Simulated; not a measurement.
# Gaps and forces of random alloy of the polar orthorhombic (Pca2_1) HfO2 with Si on Hf sites line, x = 0.1562 (96 atoms) up the ladder of functionals, part 2 of 2

What does exact exchange change in random alloy of the polar orthorhombic (Pca2_1) HfO2 with Si on Hf sites line, x = 0.1562 (96 atoms)?

Kohn-Sham DFT, PBE, PAW (set soft_2), plane waves.

The cell: 27 Hf, 5 Si and 64 O. The host structure and its lattice constant were typed by rule, without a check against the phase diagram. The Brillouin zone is sampled at Γ only, in a cell whose shortest periodic width is 10 Å. No spin–orbit coupling is included.

So far. Step 5 (Functional LDA): Forces differ from the reference by 94 meV/Å r.m.s., 11 % of their size; the pressure by -14 GPa and the gap by -0.076 eV. Step 6 (Functional PBEsol): Forces differ from the reference by 50 meV/Å r.m.s., 5.7 % of their size; the pressure by -7.6 GPa and the gap by -0.022 eV.

**8. The reference in detail**

With the settings judged, the reference run is read for its physics.

Length of the force by element:

| element | coordination | atoms | mean length of the force (eV/Å) | spread | least | most |
| --- | --- | --- | --- | --- | --- | --- |
| Hf | all | 27 | 1.06 | 0.479 | 0.192 | 1.92 |
| O | all | 64 | 1.38 | 0.924 | 0.195 | 3.31 |
| Si | all | 5 | 1.59 | 0.137 | 1.38 | 1.77 |

Löwdin charges by element (they lack the spilled electrons, 0.034 e an atom on average):

| element | coordination | atoms | mean charge (e) | spread | least | most |
| --- | --- | --- | --- | --- | --- | --- |
| Hf | all | 27 | 1.43 | 0.0075 | 1.41 | 1.44 |
| O | all | 64 | -0.659 | 0.0081 | -0.675 | -0.641 |
| Si | all | 5 | 1.39 | 0.0038 | 1.38 | 1.39 |

States in the cell by windows of 1 eV, zero at the Fermi level; the larger projections on atomic orbitals stand beside the total:

| from (eV) | to (eV) | total | O p | Hf d | Hf f |
| --- | --- | --- | --- | --- | --- |
| -14 | -12 | 0.0 | 0.0 | 0.0 | 0.0 |
| -12 | -11 | 370.1 | 1.5 | 0.2 | 367.8 |
| -11 | -10 | 7.9 | 0.0 | 0.0 | 7.8 |
| -10 | -9 | 0.0 | 0.0 | 0.0 | 0.0 |
| -9 | -8 | 6.5 | 3.3 | 0.5 | 0.1 |
| -8 | -7 | 3.5 | 1.8 | 0.3 | 0.0 |
| -7 | -6 | 30.1 | 20.7 | 5.9 | 0.1 |
| -6 | -5 | 67.9 | 48.5 | 14.3 | 0.2 |
| -5 | -4 | 68.4 | 53.1 | 9.7 | 0.3 |
| -4 | -3 | 69.7 | 58.7 | 7.0 | 0.3 |
| -3 | -2 | 80.0 | 71.0 | 5.9 | 0.3 |
| -2 | -1 | 57.7 | 54.2 | 2.1 | 0.2 |
| -1 | 0 | 0.2 | 0.2 | 0.0 | 0.0 |
| 0 | 1 | 0.0 | 0.0 | 0.0 | 0.0 |
| 1 | 2 | 9.7 | 3.5 | 1.4 | 0.0 |
| 2 | 3 | 0.3 | 0.1 | 0.0 | 0.0 |
| 3 | 4 | 29.7 | 3.0 | 24.6 | 0.0 |
| 4 | 5 | 56.9 | 6.7 | 44.1 | 0.0 |

The curve was stored every 0.10 eV, coarse against its broadening of 0.08 eV, so these counts are rough.

Between -26 and -14 eV lie 128 more states.

The stored curve holds about 890 of the 1106 electrons; the rest, give or take the few that broadening carries across the Fermi level, lie in deeper levels below its range.

The levels nearest the highest filled one (over half full), pooled over k-points and spins:

| level less the highest filled one (eV) | occupation |
| --- | --- |
| -0.250 | 2 |
| -0.215 | 2 |
| -0.203 | 2 |
| -0.142 | 2 |
| -0.106 | 2 |
| 0 | 2 |
| 2.23 | 0 |
| 2.50 | 0 |
| 2.71 | 0 |
| 2.92 | 0 |
| 3.01 | 0 |
| 4.42 | 0 |

Electrostatic potential energy in the ac plane at fractional y = 0.131, with atoms of Hf and Si within 0.2 Å of it. With pseudopotentials it is smooth inside the atoms' cores, unlike the true potential.

Ten even steps from '_' (-26 eV) to '@' (20 eV), each cell a mean:
```
@@@@@@%%##++==--++##@@@@@@@@@@@@@@@@%%##++==++##%%@@@@@@@@
@@@@@@%%++..____..++%%@@@@@@@@@@@@@@##==______--##@@@@@@@@
@@@@@@%%==__....__==##@@@@@@@@@@@@@@**::__..__..**%%@@@@@@
@@@@@@%%++..____..++%%@@@@@@@@@@@@@@##--______::##%%@@@@@@
@@@@@@@@##++----++##@@@@@@@@@@@@@@@@%%**==::--**%%@@@@@@@@
%%@@@@@@@@%%####%%@@@@@@@@%%%%%%%%@@@@%%######%%@@@@@@@@@@
++**##@@@@@@@@@@@@@@@@@@%%**====++##%%@@@@@@@@@@@@@@@@%%**
____==%%@@@@@@@@@@@@@@%%**::____..++%%@@@@@@@@@@@@@@%%**..
____::##@@@@@@@@@@@@@@%%++__....__--##@@@@@@@@@@@@@@%%==__
____==##@@@@@@@@@@@@@@%%**..______==%%@@@@@@@@@@@@@@%%++__
==++##%%@@@@@@@@@@@@@@@@%%++--::==##%%@@@@@@@@@@@@@@@@%%**
%%%%@@@@@@@@%%%%@@@@@@@@@@%%####%%%%@@@@%%%%%%@@@@@@@@@@%%
@@@@@@@@%%**++++**%%@@@@@@@@@@@@@@@@%%##++==++##%%@@@@@@@@
@@@@@@%%**::____::**%%@@@@@@@@@@@@@@##==..____--##%%@@@@@@
@@@@@@%%==__....__==##@@@@@@@@@@@@@@##::__..__..++%%@@@@@@
@@@@@@%%++..______==%%@@@@@@@@@@@@@@##==______::**%%@@@@@@
@@@@@@%%##==::::==##%%@@@@@@@@@@@@@@%%##==::--**%%@@@@@@@@
%%%%%%@@%%%%######%%@@@@@@@@%%%%%%@@@@%%%%####%%@@@@@@@@%%
====**%%%%@@%%@@@@@@@@@@%%**====++##%%@@@@@@@@@@@@@@@@##**
____::**%%@@@@@@@@@@@@%%**::____..++%%@@@@@@@@@@@@@@%%++..
..____++%%@@@@@@@@@@@@%%++..__..__--##@@@@@@@@@@@@@@##--__
____..**%%@@@@@@@@@@@@%%**::______==##@@@@@@@@@@@@@@##==__
::--++##%%@@@@@@@@@@@@@@%%++--::==##%%@@@@@@@@@@@@@@%%##==
####%%%%%%%%%%%%%%@@@@@@@@%%####%%%%@@@@%%%%%%@@@@@@@@%%%%
```
Columns run along a (10.4 Å; values clipped at the 3rd and 97th percentile), rows up along c (10.0 Å). Atoms in or near the plane, at fractional coordinates: Hf at (0.02, 0.13), Hf at (0.23, 0.38), Si at (0.01, 0.63), Hf at (0.23, 0.88), Hf at (0.52, 0.13), Hf at (0.74, 0.38), Hf at (0.51, 0.63), Hf at (0.73, 0.88).

Valence density in the ac plane at fractional y = 0.131, with atoms of Hf and Si within 0.2 Å of it. It is the smooth field of the valence electrons, not physical close to the nuclei.

Ten steps, logarithmic in the rise over the least value, from '_' (0 e/Å³) to '@' (29 e/Å³), each cell a mean:
```
________..::====::......______________..--==--........____
________::**%%%%**--..______________..==##%%##==..________
______..--##@@@@##==________________..++%%@@@@++::________
____....::**%%%%**--____________......==##%%%%++..________
__........--====--......______........::==++==::....______
........____________......____........____..____........__
......______________......::----::..______________........
__....__________________::++##%%**::________________......
____....________________--##@@@@%%==..________________..__
__..........____________::**%%%%##--......____________....
..............________....--==++--..........______........
________........__......______..____..................____
________..::----::....________________..------::....______
________::++####++::________________..--**%%##==..________
______..--##@@@@##==________________..++%%@@@@**::________
__......--**%%@@##--____________......==##@@%%++::________
__........--++++--......______..........--++==::....______
..........__....____......__..........____..____........__
----::..______________....::--==--..______________......::
%%##++::________________::++##%%**--________________..--**
@@@@##--________________::**@@@@%%==..______________..==%%
@@%%**::....____________::++%%%%##--......__________..--##
++++--........______......::==++==..........______......--
....__..........__........__....____........____......____
```
Columns run along a (10.4 Å), rows up along c (10.0 Å). Atoms in or near the plane, at fractional coordinates: Hf at (0.02, 0.13), Hf at (0.23, 0.38), Si at (0.01, 0.63), Hf at (0.23, 0.88), Hf at (0.52, 0.13), Hf at (0.74, 0.38), Hf at (0.51, 0.63), Hf at (0.73, 0.88).

Mean Löwdin charges: Hf +1.43, O -0.66, Si +1.39 e.

**9. Distances and neighbours**

These statistics describe the geometry on which the runs were made.

Density 9.49 g/cm³, 10.90 Å³ an atom.

g(r), total and by pair (bins of 0.2 Å):

| r (Å) | total | O-O | O-Hf | O-Si | Hf-Hf | Hf-Si | Si-Si |
| --- | --- | --- | --- | --- | --- | --- | --- |
| 1.90 | 0.19 | 0.00 | 0.37 | 0.67 | 0.00 | 0.00 | 0.00 |
| 2.10 | 3.22 | 0.00 | 7.29 | 7.05 | 0.00 | 0.00 | 0.00 |
| 2.30 | 1.06 | 0.00 | 2.39 | 2.33 | 0.00 | 0.00 | 0.00 |
| 2.50 | 0.98 | 2.20 | 0.00 | 0.00 | 0.00 | 0.00 | 0.00 |
| 2.70 | 1.54 | 3.46 | 0.00 | 0.00 | 0.00 | 0.00 | 0.00 |
| 2.90 | 0.63 | 1.42 | 0.00 | 0.00 | 0.00 | 0.00 | 0.00 |
| 3.10 | 0.61 | 0.73 | 0.64 | 0.66 | 0.00 | 0.00 | 0.00 |
| 3.30 | 0.43 | 0.58 | 0.02 | 0.00 | 1.61 | 1.09 | 0.00 |
| 3.50 | 1.65 | 1.37 | 1.03 | 1.05 | 4.82 | 6.42 | 2.68 |
| 3.70 | 0.78 | 0.33 | 0.49 | 0.47 | 3.85 | 3.38 | 4.80 |
| 3.90 | 1.23 | 1.29 | 1.07 | 0.91 | 1.76 | 1.66 | 2.27 |
| 4.10 | 1.40 | 0.97 | 2.12 | 2.45 | 0.00 | 0.00 | 0.00 |
| 4.30 | 1.06 | 0.44 | 1.96 | 1.88 | 0.00 | 0.00 | 0.00 |
| 4.50 | 0.70 | 0.63 | 0.95 | 0.90 | 0.00 | 0.00 | 0.00 |
| 4.70 | 0.93 | 1.11 | 1.00 | 0.95 | 0.00 | 0.00 | 0.00 |
| 4.90 | 0.54 | 0.46 | 0.53 | 0.60 | 0.69 | 1.12 | 0.00 |
| 5.10 | 1.16 | 1.52 | 0.70 | 0.60 | 1.65 | 1.57 | 0.00 |
| 5.30 | 1.23 | 1.72 | 0.87 | 0.87 | 0.58 | 0.90 | 0.00 |
| 5.50 | 0.75 | 0.39 | 1.29 | 1.37 | 0.00 | 0.00 | 0.00 |
| 5.70 | 1.64 | 2.12 | 1.55 | 1.56 | 0.00 | 0.00 | 0.00 |
| 5.90 | 0.43 | 0.67 | 0.13 | 0.08 | 0.74 | 0.43 | 0.95 |
| 6.10 | 1.17 | 1.02 | 0.70 | 0.73 | 3.52 | 3.91 | 2.75 |
| 6.30 | 1.19 | 0.91 | 1.11 | 1.11 | 2.63 | 2.50 | 3.35 |
| 6.50 | 1.00 | 0.81 | 1.25 | 1.25 | 0.72 | 0.65 | 1.55 |
| 6.70 | 0.68 | 0.20 | 1.21 | 1.21 | 0.49 | 0.49 | 0.00 |
| 6.90 | 0.85 | 0.93 | 1.00 | 0.96 | 0.00 | 0.00 | 0.00 |
| 7.10 | 0.98 | 1.17 | 0.65 | 0.75 | 1.31 | 1.82 | 0.65 |
| 7.30 | 1.33 | 1.40 | 1.21 | 1.15 | 1.70 | 1.29 | 1.91 |

The surroundings of O18, which bears the longest force, nearest first, numbered as they follow in the input and with coordinates relative to it.

| atom | x | y | z | distance (Å) | Löwdin charge (e) | Fx | Fy | Fz (eV/Å) |
| --- | --- | --- | --- | --- | --- | --- | --- | --- |
| O18 | 0.00 | 0.00 | 0.00 | 0.00 | -0.65 | -1.16 | 2.57 | 1.73 |
| Hf15 | -0.58 | -0.96 | -1.73 | 2.06 | 1.42 | 0.24 | -0.92 | 0.04 |
| Si40 | -0.92 | 1.68 | 0.79 | 2.07 | 1.38 | -0.67 | -1.13 | 1.05 |
| Hf14 | 1.74 | -0.99 | 0.76 | 2.14 | 1.43 | -0.37 | 0.21 | 0.01 |
| O24 | 0.67 | -2.37 | -0.49 | 2.52 | -0.66 | -0.04 | 0.31 | 0.59 |
| O44 | -2.58 | 0.64 | -0.01 | 2.66 | -0.66 | 1.31 | 1.37 | 0.66 |
| O92 | 2.63 | 0.62 | -0.01 | 2.70 | -0.66 | -1.04 | 1.42 | -1.67 |
| O19 | 1.15 | 0.03 | -2.49 | 2.74 | -0.67 | 1.88 | 1.70 | -0.46 |
| O7 | 1.15 | 0.03 | 2.50 | 2.75 | -0.66 | -0.10 | -0.53 | 0.32 |
| O22 | -1.91 | -1.98 | -0.48 | 2.79 | -0.66 | -1.07 | -0.94 | -0.19 |
| O48 | 0.70 | 2.67 | -0.47 | 2.80 | -0.64 | 1.28 | -2.20 | -1.87 |

**10. Results**

- free energy per atom: -4834.4644 eV/atom
- density: 9.494 g/cm³
- pressure: 3.846 GPa
- r.m.s. force component: 0.8869 eV/Å
- gap (highest filled to lowest empty level): 2.234 eV
- wall time of the 5 DFT runs: 7 min

In words: In order of size, the gap is 2.16 eV (LDA), 2.21 eV (PBEsol), 2.23 eV (PBE), 2.78 eV (r2SCAN) and 3.71 eV (HSE06). Among the changes of functional, dispersion, potentials or spin set against this reference, functional HSE06 moves the forces most, by 102 meV/Å r.m.s. (12 %). The gap changes by +1.48 eV with HSE06.

The highest filled and lowest empty levels differ by 2.23 eV at Γ alone; the mesh holds the band edges only if they fold onto it, so the gap at this level can be narrower or closed.

What to keep in mind: The geometry was built by rule, was displaced at random and isn't relaxed at this level: its force components are 0.89 eV/Å r.m.s. The pressure of 3.8 GPa belongs to a cell and atoms that aren't relaxed at this level.

Measured cost of this study's runs, whether or not they are used above (SCF and DOS, Hf27Si5O64, 96 atoms, k-mesh 1×1×1), all on 4 threads of Intel Xeon Platinum 8581C at 2.30GHz (Emerald Rapids), shared host:

| level | cutoff | wall time |
| --- | --- | --- |
| PBE | 420 eV | 17 s |
| HSE06 | 420 eV | 5.7 min |
| r2SCAN | 500 eV | 30 s |
| LDA | 420 eV | 15 s |
| PBEsol | 420 eV | 16 s |

[Logs are printed without paths, hosts, clocks, repeated set-up lines and the standing remarks that a program may print on its own settings, such as how far it seeks lower states.]

[Hosts, paths, dates, database ids (printed as entryN), source tags and the programs' standing remarks are cut or masked in the printed files.]
